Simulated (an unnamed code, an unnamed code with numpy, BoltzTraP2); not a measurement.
**Strain and the band edges of Si2SnGe (invented, CuAu-ordered zincblende type)**

What does a small strain do to the gap and valleys of Si2SnGe (invented, CuAu-ordered zincblende type)? The cell was relaxed beforehand at this level; its volume lies 5.6 % over that of the starting entry.

Calculated with the unnamed code; DFT LDA, scalar-relativistic, plane waves, PAW.

Most raw output is cut from this account.

### Step 1. The structure

The structure is tetragonal, space group P-4m2 (No. 115). Conventional cell: a = 4.042 Å, b = 4.042 Å, c = 5.747 Å, α = 90.00°, β = 90.00°, γ = 90.00°. Nearest to Ge lie 4 Si at 2.42 Å. Sn has 4 Si at 2.54 Å nearest. Nearest to Si lie 2 Ge at 2.42 Å and 2 Sn at 2.54 Å. Farther neighbours are not listed.

### Step 2. Tighter thresholds

The runs that follow take small differences, which need a base closer to rest than an ordinary relaxation gives.

input.yaml

```yaml
crystal:
  lattice:
    - [4.0419903999, 0.0, 0.0]
    - [0.0, 4.0419903999, 0.0]
    - [0.0, 0.0, 5.746764062]
  atoms:
    - { symbol: Ge, position: [0.0, 0.0, 0.0] }
    - { symbol: Sn, position: [0.5, 0.5, 0.5] }
    - { symbol: Si, position: [0.0, 0.5, 0.2312482827] }
    - { symbol: Si, position: [0.5, 0.0, 0.7687517173] }
kpoints:
  mp_grid: { grid: [10, 10, 6] }
hamiltonian:
  xc: lda
scf:
  occupations: { method: gaussian, width: 0.01 }
output:
  forces: true
  stress: true
  eigenvalues: true
relax:
  adjacent_minimum: "off"
  f_tol: 0.001
  max_steps: 60
  cell: { stress_tol: 0.01 }
```

Run with:

```bash
> dft run input.yaml --threads 2 --pin off --max-ram 5120MiB --backend cpu --events-out ev --progress --plain --runs-dir out
```

Elapsed: 19 s, on 2 threads of Intel Xeon Platinum 8175M at 2.50GHz (Skylake/Cascade Lake), shared host; peak memory 0.49 GiB.

Little changed from the start: no atom moved by 0.005 Å and no cell edge by 0.1 %.

This step gave:

```yaml
free_energy: -11312.0874 eV
pressure: 7.76e-5 GPa
energy_per_atom: -2828.0219 eV
volume_per_atom: 23.47 Å³
vbm_k: 0, 0, 0
cbm_k: 0, -0.5, -0.5
gap_on_the_ground_state_mesh: 0.1241 eV
direct_gap_on_the_ground_state_mesh: 0.1607 eV
```

### Step 3. Curvature at the band edges

The curvature is taken from levels at small steps around each extremum, in 13 directions and at two step lengths.

input.yaml, the sections that differ from step 2:

```yaml
scf:
  occupations: { method: gaussian, width: 0.01 }
  n_extra_bands: 10
output:
  eigenvalues: true
  eigenstates:
    kpoints:
      - [0.0, -0.5, -0.5]
      - [0.005146422, -0.5, -0.5]
      - [0.0, -0.494853578, -0.5]
      - [0.0, -0.5, -0.492682993]
      - [0.00363907, -0.49636093, -0.5]
      - [0.00363907, -0.50363907, -0.5]
      - [0.00363907, -0.5, -0.494826095]
      - [0.00363907, -0.5, -0.505173905]
      [... 204 more points cut here ...]
checkpoint:
  read: start.run
  write: ck
  compress: false
  write_wavefunctions: false
  write_every: 100000
# crystal, kpoints, hamiltonian: as in step 2
# relax: removed
```

Wall time 26 s (2 threads); peak memory 0.57 GiB; 51 s of CPU time.

Numbers from this step:

| Item | Value |
| --- | --- |
| gap | 0.1241 eV |
| least direct gap at the extrema | 0.1607 eV |

Principal masses from central differences at 0.008 and 0.03 1/Å; none where several bands meet, where no mass tensor could be fitted or where the gap at the point is too small for a parabola. Band extrema:

```tsv
band	point	k1	k2	k3	valleys in the zone	degeneracy	E - E_VBM (eV)	direct gap there (eV)	m1 (m_e)	m2 (m_e)	m3 (m_e)	DOS mass of one valley (m_e)	conductivity mass (m_e)	non-parabolicity (1/eV)
conduction	R	0	-0.5	-0.5	2	1	0.1241	1.036	0.0927	0.128	0.218	0.137	0.129	0.91
conduction	Γ	0	0	0	1	1	0.1607	0.1607	0.0465	0.0465	0.0557	0.0493	0.0492	7.3
conduction	M	-0.5	-0.5	0	1	1	0.3682	3.186	0.18	0.407	0.407	0.31	0.287	-
valence	Γ	0	0	0	1	2	0	0.1607	-	-	-	-	-	-
```

The refined gap is 0.124 eV, within a few meV of the value on the ground-state mesh.

### Step 4. Strained cell: uniform, +0.5 %

Uniform scaling of the cell gives the volume potentials and the stiffness against it.

The cell differs from the one that the last finished run ended in (a 4.042 → 4.062 Å, b 4.042 → 4.062 Å, c 5.747 → 5.775 Å).

input.yaml

```yaml
crystal:
  lattice:
    - [4.0622003519, 0.0, 0.0]
    - [0.0, 4.0622003519, 0.0]
    - [0.0, 0.0, 5.7754978823]
  atoms:
    - { symbol: Ge, position: [0.0, 0.0, 0.0] }
    - { symbol: Sn, position: [0.5, 0.5, 0.5] }
    - { symbol: Si, position: [0.0, 0.5, 0.2312482827] }
    - { symbol: Si, position: [0.5, 0.0, 0.7687517173] }
kpoints:
  mp_grid: { grid: [8, 8, 6] }
hamiltonian:
  xc: lda
scf:
  occupations: { method: gaussian, width: 0.01 }
  n_extra_bands: 8
output:
  forces: true
  stress: true
  eigenvalues: true
  eigenstates:
    kpoints:
      - [0.0, 0.5, 0.5]
      - [0.5, 0.0, 0.5]
      - [0.0, 0.0, 0.0]
      - [0.5, 0.5, 0.0]
      - [0.0, 0.0, 0.0]
  write_potential: true
  volumetric_format: npy
relax:
  adjacent_minimum: "off"
  f_tol: 0.002
  max_steps: 30
```

It took 22 s on 2 threads; peak memory 0.47 GiB; 43 s of CPU time.

No atom moved by 0.005 Å in the relaxation.

From the run's Fermi level; bands 1 to 18 are filled. Levels at the listed points:

```tsv
k1	k2	k3	band 16 (eV)	band 17 (eV)	band 18 (eV)	band 19 (eV)	band 20 (eV)	band 21 (eV)
0	0.5	0.5	-1.438	-1.412	-0.9439	0.043	0.8058	2.958
0.5	0	0.5	-1.438	-1.412	-0.9439	0.043	0.8058	2.958
0	0	0	-0.1758	-0.043	-0.043	0.0993	0.5199	1.281
0.5	0.5	0	-3.007	-3.007	-2.816	0.3544	0.5661	0.5661
0	0	0	-0.1758	-0.043	-0.043	0.0993	0.5199	1.281
```

The pressure is -1.06 GPa.

### Step 5. Strained cell: uniform, -0.5 %

The same strain reversed: the difference of the two runs gives the linear term.

The cell differs from the one that the last finished run ended in (a 4.062 → 4.022 Å, b 4.062 → 4.022 Å, c 5.775 → 5.718 Å).

input.yaml, as its differences from that of step 4:

```diff
@@ -2,5 +2,5 @@
   lattice:
-    - [4.0622003519, 0.0, 0.0]
-    - [0.0, 4.0622003519, 0.0]
-    - [0.0, 0.0, 5.7754978823]
+    - [4.0217804479, 0.0, 0.0]
+    - [0.0, 4.0217804479, 0.0]
+    - [0.0, 0.0, 5.7180302417]
   atoms:
```

Run time: 21 s. Hardware: 2 threads; peak memory 0.46 GiB.

No atom moved by 0.005 Å in the relaxation.

From the run's Fermi level; bands 1 to 18 are filled. Levels at the listed points:

```tsv
k1	k2	k3	band 16 (eV)	band 17 (eV)	band 18 (eV)	band 19 (eV)	band 20 (eV)	band 21 (eV)
0	0.5	0.5	-1.523	-1.494	-1.004	0.0811	0.8657	2.902
0.5	0	0.5	-1.523	-1.494	-1.004	0.0811	0.8657	2.902
0	0	0	-0.2254	-0.0811	-0.0811	0.0891	0.4373	1.431
0.5	0.5	0	-3.145	-3.145	-2.945	0.2561	0.482	0.482
0	0	0	-0.2254	-0.0811	-0.0811	0.0891	0.4373	1.431
```

The pressure is 1.13 GPa.

### Step 6. Strained cell: along x, +0.5 %

A stretch along x gives the potentials and stresses for that axis.

The cell differs from the one that the last finished run ended in (a 4.022 → 4.062 Å, b 4.022 → 4.042 Å, c 5.718 → 5.747 Å).

input.yaml, as its differences from that of step 5:

```diff
@@ -2,5 +2,5 @@
   lattice:
-    - [4.0217804479, 0.0, 0.0]
-    - [0.0, 4.0217804479, 0.0]
-    - [0.0, 0.0, 5.7180302417]
+    - [4.0622003519, 0.0, 0.0]
+    - [0.0, 4.0419903999, 0.0]
+    - [0.0, 0.0, 5.746764062]
   atoms:
```

Run time: 39 s. Hardware: 2 threads; peak memory 0.55 GiB.

Hardly anything moved in the relaxation; the energy changed by under 0.2 meV an atom.

From the run's Fermi level; bands 1 to 18 are filled. Levels at the listed points:

```tsv
k1	k2	k3	band 16 (eV)	band 17 (eV)	band 18 (eV)	band 19 (eV)	band 20 (eV)	band 21 (eV)
0	0.5	0.5	-1.453	-1.427	-0.9928	0.0323	0.8148	2.955
0.5	0	0.5	-1.444	-1.416	-0.9442	0.087	0.8572	2.959
0	0	0	-0.1756	-0.0776	-0.0323	0.0956	0.4909	1.329
0.5	0.5	0	-3.042	-3.039	-2.847	0.3357	0.5468	0.557
0	0	0	-0.1756	-0.0776	-0.0323	0.0956	0.4909	1.329
```

### Step 7. Strained cell: along x, -0.5 %

The opposite sign, so that central differences cancel the even orders.

The cell differs from the one that the last finished run ended in (a 4.062 → 4.022 Å).

input.yaml, as its differences from that of step 6:

```diff
@@ -2,3 +2,3 @@
   lattice:
-    - [4.0622003519, 0.0, 0.0]
+    - [4.0217804479, 0.0, 0.0]
     - [0.0, 4.0419903999, 0.0]
```

Run time: 38 s. Hardware: 2 threads; peak memory 0.53 GiB.

Hardly anything moved in the relaxation; the energy changed by under 0.2 meV an atom.

From the run's Fermi level; bands 1 to 18 are filled. Levels at the listed points:

```tsv
k1	k2	k3	band 16 (eV)	band 17 (eV)	band 18 (eV)	band 19 (eV)	band 20 (eV)	band 21 (eV)
0	0.5	0.5	-1.504	-1.474	-0.9497	0.0957	0.8597	2.911
0.5	0	0.5	-1.513	-1.485	-0.9997	0.0406	0.818	2.905
0	0	0	-0.2223	-0.0882	-0.0406	0.0999	0.4772	1.375
0.5	0.5	0	-3.108	-3.105	-2.909	0.2802	0.4962	0.5064
0	0	0	-0.2223	-0.0882	-0.0406	0.0999	0.4772	1.375
```

### Step 8. Strained cell: along z, +0.5 %

A stretch along z gives the potentials and stresses for that axis.

The cell differs from the one that the last finished run ended in (a 4.022 → 4.042 Å, c 5.747 → 5.775 Å).

input.yaml, as its differences from that of step 7:

```diff
@@ -2,5 +2,5 @@
   lattice:
-    - [4.0217804479, 0.0, 0.0]
+    - [4.0419903999, 0.0, 0.0]
     - [0.0, 4.0419903999, 0.0]
-    - [0.0, 0.0, 5.746764062]
+    - [0.0, 0.0, 5.7754978823]
   atoms:
```

The job ended after 20 s (2 threads; peak memory 0.47 GiB).

From the run's Fermi level; bands 1 to 18 are filled. Levels at the listed points:

```tsv
k1	k2	k3	band 16 (eV)	band 17 (eV)	band 18 (eV)	band 19 (eV)	band 20 (eV)	band 21 (eV)
0	0.5	0.5	-1.497	-1.469	-0.9491	0.0516	0.8089	2.911
0.5	0	0.5	-1.497	-1.469	-0.9491	0.0516	0.8089	2.911
0	0	0	-0.222	-0.0516	-0.0516	0.108	0.5071	1.325
0.5	0.5	0	-3.072	-3.072	-2.877	0.3005	0.5169	0.5169
0	0	0	-0.222	-0.0516	-0.0516	0.108	0.5071	1.325
```

### Step 9. Strained cell: along z, -0.5 %

The cell differs from the one that the last finished run ended in (c 5.775 → 5.718 Å).

input.yaml, as its differences from that of step 8:

```diff
@@ -4,3 +4,3 @@
     - [0.0, 4.0419903999, 0.0]
-    - [0.0, 0.0, 5.7754978823]
+    - [0.0, 0.0, 5.7180302417]
   atoms:
```

Run time: 19 s. Hardware: 2 threads; peak memory 0.47 GiB; 37 s of CPU time.

From the run's Fermi level; bands 1 to 18 are filled. Levels at the listed points:

```tsv
k1	k2	k3	band 16 (eV)	band 17 (eV)	band 18 (eV)	band 19 (eV)	band 20 (eV)	band 21 (eV)
0	0.5	0.5	-1.463	-1.435	-0.9983	0.0717	0.8621	2.953
0.5	0	0.5	-1.463	-1.435	-0.9983	0.0717	0.8621	2.953
0	0	0	-0.1787	-0.0717	-0.0717	0.0872	0.4518	1.381
0.5	0.5	0	-3.078	-3.078	-2.882	0.3121	0.5331	0.5331
0	0	0	-0.1787	-0.0717	-0.0717	0.0872	0.4518	1.381
```

### Step 10. Deformation potentials

Levels of different cells share no zero. Differences between bands need none; single edges are taken against the potential at the nuclei and a deep semicore band.

This step: DFT LDA, scalar-relativistic, plane waves, PAW (unnamed code with numpy post-processing).

Numbers from this step:

```yaml
modulus_for_uniform_scaling_voigt: 73 GPa
conduction_volume_potential: -3.689 eV, from the deepest semicore band
valence_volume_potential: -1.15 eV, from the deepest semicore band
longitudinal_constants: 142.1, 142.1, 121.1 GPa, along x, y and z of the run's Cartesian frame, ions relaxed
effective_acoustic_potentials: 5.24, 3.81 eV, electrons and holes, as the scattering model takes them: the volume part, with a shear part where a uniaxial potential or b and d were obtained; below cubic symmetry the r.m.s. over the strain directions that were run, each counted once
bulk_modulus: 72.9 GPa
volume_deformation_potential_of_the_gap: -2.539 eV, dE_gap/dlnV
pressure_coefficient_of_the_gap: 34.5 meV/GPa
```

Central differences at +-0.005; hydro per unit volume strain; mean over a degenerate set; potential at the nuclei: smooth potential under a Gaussian of 0.2 Å, mean over atoms; neither reference gives absolute potentials. Deformation, by row:

```tsv
strain	band	point	kx (Å⁻¹)	ky (Å⁻¹)	kz (Å⁻¹)	dE/d(strain), from the electrostatic potential at the nuclei (eV)	the same from the deepest semicore band (eV)	lowest branch less the mean (eV)	highest branch less the mean (eV)
hydro	conduction	R	0	-0.777	-0.547	-2.961	-3.689	-	-
hydro	conduction	Γ	0	0	0	-1.351	-2.079	-	-
hydro	conduction	M	-0.777	-0.777	0	1.586	0.858	-	-
hydro	valence	Γ	0	0	0	-0.422	-1.15	0	0
xx	conduction	R	0	-0.777	-0.547	-8.956	-9.679	-	-
xx	conduction	R	-0.777	0	-0.547	2.028	1.305	-	-
xx	conduction	Γ	0	0	0	-3.04	-3.763	-	-
xx	conduction	M	-0.777	-0.777	0	2.932	2.209	-	-
xx	valence	Γ	0	0	0	-1.669	-2.391	-4.647	4.647
zz	conduction	R	0	-0.777	-0.547	-1.948	-2.706	-	-
zz	conduction	Γ	0	0	0	2.141	1.383	-	-
zz	conduction	M	-0.777	-0.777	0	-1.104	-1.862	-	-
zz	valence	Γ	0	0	0	2.074	1.316	0	0
```

One per cent more volume, by uniform scaling, moves the gap of 0.12 eV by -25 meV.

### Step 11. Outcome

```
modulus for uniform scaling (Voigt)     : 73 GPa
conduction volume potential             : -3.689 eV, from the deepest semicore band
valence volume potential                : -1.15 eV, from the deepest semicore band
longitudinal constants                  : 142.1, 142.1, 121.1 GPa, along x, y and z of the run's Cartesian frame, ions relaxed
effective acoustic potentials           : 5.24, 3.81 eV, electrons and holes, as the scattering model takes them: the volume part, with a shear part where a uniaxial potential or b and d were obtained; below cubic symmetry the r.m.s. over the strain directions that were run, each counted once
bulk modulus                            : 72.9 GPa
volume deformation potential of the gap : -2.539 eV, dE_gap/dlnV
pressure coefficient of the gap         : 34.5 meV/GPa
```

**Reading.** The gap changes by -2.54 eV per unit of uniform volume strain, and by 34 meV per GPa of hydrostatic pressure. Uniform shrinking of the cell opens the gap. Differences between bands need no reference. Shifts of a single edge depend on the reference, and neither one used here is absolute. The order of the valleys is fragile: by their volume potentials in LDA the Γ valley drops below the R valley at a volume change of about -2.3 %, while the starting entry lies at -5.3 %, beyond that point. Spin–orbit coupling is left out, which can shift and split bands of the heavier elements. The structure was built on a prototype and is not known to exist; its stability against other structures was not tested.

[Launcher and loader lines and one remark on files are left out of these logs.]

[Logs are printed without paths, hosts, clocks, repeated set-up lines and the standing remarks that a program may print on its own settings, such as how far it seeks lower states.]

[Hosts, paths, dates, database ids (printed as entryN), source tags and the programs' standing remarks are cut or masked in the printed files.]
